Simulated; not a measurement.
# In2O (built on the sites of a database entry of Al2O): following an unstable mode, part 3 of 3

Wanted: the energy along a soft mode of In2O (built on the sites of a database entry of Al2O) and the structure at the end.

DFT PBE+D4, scalar-relativistic, plane waves, PAW.

So far. Step 4 (The mode frozen in, largest atomic shift 0.6 Å): The run ends at a pressure of -0.07 GPa, with forces up to 0.85 eV/Å. Step 5 (Energy along the mode, all amplitudes (two of the runs …): The lowest of the steps tried is the last one, at 0.6 Å, 171 meV/atom below the parent; the bottom of the well need not coincide with a step.

The structure was built from a prototype and need not be the compound's stable phase.

## Step 7: The new phase in its own primitive cell

The relaxed structure is symmetrised, reduced to its primitive cell and relaxed tightly, as its phonons need.

Contents of input.yaml:

```yaml
crystal:
  lattice:
    - [3.1965885796, 0.0, 0.0]
    - [0.0, 5.8974931991, 0.0]
    - [0.0, 0.0, 6.4844477486]
  atoms:
    - { symbol: In, position: [0.5, 0.7533775162, 0.756800247] }
    - { symbol: In, position: [0.0, 0.2533775162, 0.243199753] }
    - { symbol: In, position: [0.5, 0.2466224838, 0.756800247] }
    - { symbol: In, position: [0.0, 0.7466224838, 0.243199753] }
    - { symbol: O, position: [0.0, 0.0, 0.965915083] }
    - { symbol: O, position: [0.5, 0.5, 0.034084917] }
kpoints:
  mp_grid: { grid: [12, 6, 6] }
hamiltonian:
  xc: pbe
  dispersion: d4
scf:
  occupations: { method: methfessel_paxton, width: 0.2 }
output:
  forces: true
  stress: true
  eigenvalues: true
relax:
  adjacent_minimum: "off"
  f_tol: 0.001
  max_steps: 60
  cell: { stress_tol: 0.01 }
```

Run with:

```
dft run input.yaml --threads 8 --pin off --max-ram 14336MiB --backend cpu --events-out ev --progress --plain --runs-dir out
```

Numbers of over 12 decimals in the logs are rounded to 6 here.

What it wrote:

```text
[...]
Crystal: 6 atoms, lattice volume = 122.244 Å³
Basis set: ecut = 420 eV, 2385 PW (Γ), exchange–correlation on 48×80×90 points (8 copies of the dense FFT grid, shifted against one another)
Bands: 39, of which v1, the nominal top of the filled ones, is band 32 counted from 1 (31 counted from 0)
Symmetry: 8 space group operations
[...]
k-points: 112 of 432
[...]
cell:  # Å, volume = 122.2979 Å³
    - [3.179753, 0, 0]
    - [0, 5.915808, 1.87590927903782e-18]
    - [0, 2.062611229952921e-18, 6.501466]
  atoms:
    - { symbol: In, position: [0.5, 0.753654, 0.757337] }
    - { symbol: In, position: [0, 0.253654, 0.242663] }
    - { symbol: In, position: [0.5, 0.246346, 0.757337] }
    - { symbol: In, position: [0, 0.746346, 0.242663] }
    - { symbol: O, position: [0, 0, 0.967895] }
    - { symbol: O, position: [0.5, 0.500000, 0.032105] }
[key lines of the parts left out:]
SCF converged after 6 iterations
Free energy (F): -23526.257706 eV
Fermi energy:    9.370957 eV
P = ⅓ Tr σ = 0.0009 GPa (0.009 kbar)
```

It took 27 s on 8 threads of Intel Xeon Platinum 8488C (Sapphire Rapids), shared host; peak memory 0.9 GiB.

The steps of the relaxation:

```csv
step,energy less that of the first step (eV),largest force component (eV/Å),pressure (GPa),volume (Å³)
1,0.0000,0.0140,0.02,122.24
2,-0.0010,0.0205,-0.02,122.05
3,-0.0008,0.0132,-0.01,122.34
4,-0.0005,0.0098,-0.10,122.51
5,-0.0009,0.0090,-0.03,122.30
6,-0.0009,0.0031,0.00,122.29
7,-0.0009,0.0013,0.00,122.31
8,-0.0009,0.0001,0.00,122.30
9*,-0.0010,0.0002,0.00,122.30
```

Relaxation steps marked * repeat the geometry before them on a plane-wave basis chosen anew for their cell, so energy and pressure can jump there.

The run keeps the 8 symmetry operations that it works with, so distortions that break them were not tested.

```csv
"conventional cell, symmetrised",before,after,change
a (Å),3.197,3.180,-0.5 %
b (Å),5.897,5.916,+0.3 %
c (Å),6.484,6.501,+0.3 %
volume (Å³/atom),20.37,20.38,+0.0 %
```

The atoms that moved most (Å, as changes of fractional coordinates times the final cell):

```csv
atom,dx,dy,dz,length
O5,0.000,0.000,0.013,0.013
O6,0.000,0.000,-0.013,0.013
```

The relaxed structure:

```cif
data_structure
_symmetry_space_group_name_H-M 'P 1'
_symmetry_Int_Tables_number 1
_cell_length_a 3.1798
_cell_length_b 5.9158
_cell_length_c 6.5015
_cell_angle_alpha 90.000
_cell_angle_beta 90.000
_cell_angle_gamma 90.000
_cell_volume 122.30
loop_
_atom_site_label
_atom_site_type_symbol
_atom_site_fract_x
_atom_site_fract_y
_atom_site_fract_z
_atom_site_occupancy
In1 In 0.50000 0.75365 0.75734 1
In2 In 0.00000 0.25365 0.24266 1
In3 In 0.50000 0.24635 0.75734 1
In4 In 0.00000 0.74635 0.24266 1
O5 O 0.00000 0.00000 0.96789 1
O6 O 0.50000 0.50000 0.03211 1
```

This step gave:

| Quantity | Value |
| --- | --- |
| pressure | 8.52e-4 GPa |
| volume per atom | 20.38 Å³ |

The largest force component left is 0.16 meV/Å and the pressure is 0.001 GPa, within the tolerances set. The cell now holds 20.38 Å³/atom.

## Step 8: Modes of the new phase, k-mesh 12×6×6

A relaxed structure may still be a saddle point, so its zone-centre modes are computed. No field response is asked, since the mesh shows no gap.

input.yaml, the sections that differ from step 7:

```yaml
crystal:
  lattice:
    - [3.1797531748, 0.0, 0.0]
    - [0.0, 5.9158083281, 0.0]
    - [0.0, 0.0, 6.5014664868]
  atoms:
    - { symbol: In, position: [0.5, 0.7536538143, 0.7573369101] }
    - { symbol: In, position: [0.0, 0.2536538143, 0.2426630899] }
    - { symbol: In, position: [0.5, 0.2463461857, 0.7573369101] }
    - { symbol: In, position: [0.0, 0.7463461857, 0.2426630899] }
    - { symbol: O, position: [0.0, 0.0, 0.9678949114] }
    - { symbol: O, position: [0.5, 0.5, 0.0321050886] }
output:
  eigenvalues: true
phonons:
  method: dfpt
# kpoints, hamiltonian, scf: as in step 7
# relax: removed
```

What it wrote:

```text
zone centre: on kpoints.mp_grid the ground state, and the responses unless they are solved on pairs of k-points, stand on 140 of the mesh's 432 k-points, reduced under 2 symmetry operations, with k and −k counted as one. Each operation leaves every solved displacement unchanged or reverses it
[...]
Crystal: 6 atoms, lattice volume = 122.298 Å³
Basis set: ecut = 420 eV, 2401 PW (Γ), exchange–correlation on 48×80×90 points (8 copies of the dense FFT grid, shifted against one another)
Bands: 39, of which v1, the nominal top of the filled ones, is band 32 counted from 1 (31 counted from 0)
Symmetry: 8 space group operations
k-points: 140 of 432 (irreducible under 2 space group operations, time reversal used)
[...]
SCF iter   1: F=—  HF=-23526.261803 eV  |F-HF|=—  |Δ(HF+E_count)|=         —  Δρ=3.80e-3  dr2=2.00e-2  ethr=1.77e-3  ⟨swp⟩=5.9  Hψ=20909  notcnv=0
[...]
SCF iter  12: F=-23526.257706 eV  HF=-23526.257706 eV  |F-HF|=3.64e-12  |Δ(HF+E_count)|=  3.64e-12  S|Δr|=    0.00e0  Δρ=2.30e-8  dr2=7.74e-13  ethr=1.00e-12  ⟨swp⟩=9.8  Hψ=24871  notcnv=0
SCF 1 converged in 12 iterations: F = -23526.257706 eV  dr2 = 7.74e-13
[...]
DFPT response loops at Γ: preconditioner auto → Kerker (q_TF=auto, 2.449 Å⁻¹) (partly filled bands, converged f_vac=0.000); β = 1.00, the filter's whole step (`scf.mixing.beta` (0.50) is not read by the response loops under this deck's `scf.mixing.preconditioner`; to damp them name `kerker` or `kerker_dos`, under which they read `scf.mixing.beta`, and type it under 1.00, their step now; both keys bind the ground state too); Broyden in place of MSR1
SCF converged after 12 iterations
[...]
Free energy (F): -23526.257706 eV
[...]
Internal energy: -23526.258477 eV  (E = F + TS)
E sigma→0 (E₀):  -23526.257899 eV
Entropy (-TS):   0.000771 eV (0.129 meV/atom)
Fermi energy:    9.370957 eV
[...]
--- Band table (eV; the first three rows and the last of 140) ---
  k-point 0: bands = [... 28 lower, 7.0561, 7.2819, 7.7679, 7.8457, 8.2867, 9.1280, 11.5889, 14.1060, ... 3 higher]
  k-point 1: bands = [... 28 lower, 6.8370, 7.0559, 7.4990, 8.0894, 8.5068, 9.9572, 11.2719, 14.0252, ... 3 higher]
  k-point 2: bands = [... 28 lower, 6.6159, 6.6485, 7.0553, 8.6414, 9.4341, 10.4282, 11.2767, 13.7713, ... 3 higher]
  k-point 139: bands = [... 28 lower, 7.4588, 7.4588, 8.2684, 8.2684, 9.5334, 9.5334, 10.7085, 10.7085, ... 3 higher]
--- Phonons (Γ-DFPT): 6 representative perturbations + reference, on 140 of 432 k-points (Σ response iterations 18) ---
  k mesh reduced under 2 symmetry operations, with k and −k counted as one. Each operation leaves every solved displacement unchanged or reverses it
  ASR residual: 9.486e-5 → 0.000e0 eV/Å²; symmetrization residual: 4.808e-6 eV/Å²
[...]
ASR residual per site (eV/Å²): 9.00e-5 9.00e-5 9.00e-5 9.00e-5 9.49e-5 9.49e-5
  Γ frequencies (cm⁻¹): -101.22 -42.31 -36.67 -7.05 0.00 0.00 0.00 36.62 84.62 97.06 114.02 144.36 153.61 154.74 160.80 211.74 238.87 284.38
  non-analytic LO–TO correction: not included (Born effective charges unavailable; polar crystals: no LO–TO splitting at Γ)
```

Wall time 49 s (8 threads); peak memory 2.6 GiB.

This step gave:

```yaml
sum_rule_residual_before_enforcement: 9.49e-5 eV/Å²
point_group: mmm
highest_optical_mode_at_the_zone_centre_no_lo_to_term: 284.4 cm⁻¹
lowest_optical_zone_centre_mode: -101.2 cm⁻¹
```

Patterns of degenerate modes are one choice out of their space. The modes at Γ (shares of kinetic energy by element, %) (negative means imaginary):

```csv
mode,frequency (cm⁻¹),symmetry,In %,O %
1,-101.2,B2u,47,53
2,-42.3,Au,100,0
3,-36.7,B3g,99,1
4,-7.0,B1g,100,0
5,0.0,acoustic,93,7
6,0.0,acoustic,93,7
7,0.0,acoustic,93,7
8,36.6,B2g,99,1
9,84.6,B2u,60,40
10,97.1,B3g,100,0
11,114.0,B3u,7,93
12,144.4,Ag,79,21
13,153.6,B2g,1,99
14,154.7,Ag,100,0
15,160.8,B1u,49,51
16,211.7,B1u,57,43
17,238.9,Ag,22,78
18,284.4,B3g,1,99
```

Displacements in mode 1 (-101.2 cm⁻¹), the largest set to 1:
```
In1  0.00 -0.07 -0.24
In2  0.00 -0.07  0.24
In3  0.00 -0.07  0.24
In4  0.00 -0.07 -0.24
O5   0.00  1.00  0.00
O6   0.00  1.00  0.00
```

Displacements in mode 13 (153.6 cm⁻¹), the largest set to 1:
```
In1 -0.03  0.00  0.00
In2  0.03  0.00  0.00
In3 -0.03  0.00  0.00
In4  0.03  0.00  0.00
O5  -1.00  0.00  0.00
O6   1.00  0.00  0.00
```

Before it was imposed, the acoustic sum rule was missed by 9.5e-5 eV/Å². Small misses are needed for a sound result but don't prove that mesh and cutoff are converged. The lowest optical mode is imaginary, 101.2i cm⁻¹, so the energy falls along it.

## Step 9: Summary of results

| Quantity | Value |
| --- | --- |
| unstable mode of the parent | q = (0, -0.5, -0.5), 286i cm⁻¹ |
| depth at the lowest point sampled | 171 meV/atom |
| largest atomic shift at that point | 0.6 Å |
| space group reached (within 0.01 Å) | Pmmn |
| energy gained over the parent (first relaxation, on the mesh of the frozen mode) | 395 meV/atom |
| volume per atom, phase reached | 20.4 Å³ |
| lowest optical zone-centre mode, phase reached | -101 cm⁻¹ |
| highest optical mode at the zone centre (no LO-TO term), phase reached | 284 cm⁻¹ |

**Reading.** Along this mode the structure falls into Pmmn, 395 meV/atom below the parent. At the parent's cell the well is 171.0 meV/atom deep on the steps tried, with its lowest point at a shift of 0.6 Å. That is the last step tried, so the steps alone don't bracket the bottom of the well. Relaxing atoms and cell changes the gain by +224.37 meV/atom against the lowest step (energies at zero smearing). The new phase still has an imaginary mode at the zone centre of its cell, so it is a saddle point on the way to a lower structure. Of the 4 patterns followed to their end from this parent, this one ends 166 meV/atom above the lowest, C2/m. Each path keeps the symmetry of its pattern, so a lower phase may lie along a pattern not tried. With no gap, or one that is small against the smearing, the frequencies hang on the k mesh and the smearing, most of all near Kohn anomalies. A phonon run warned that its eigensolver left some bands unconverged in a pass. In the phonons the program treats the change of the C6 weights of the dispersion term with coordination only in part. The starting cell was built on a prototype and not taken from a measurement, so the phase need not exist.

[Logs are printed without paths, hosts, clocks, repeated set-up lines and the standing remarks that a program may print on its own settings, such as how far it seeks lower states.]

[Hosts, paths, dates, database ids (printed as entryN), source tags and the programs' standing remarks are cut or masked in the printed files.]
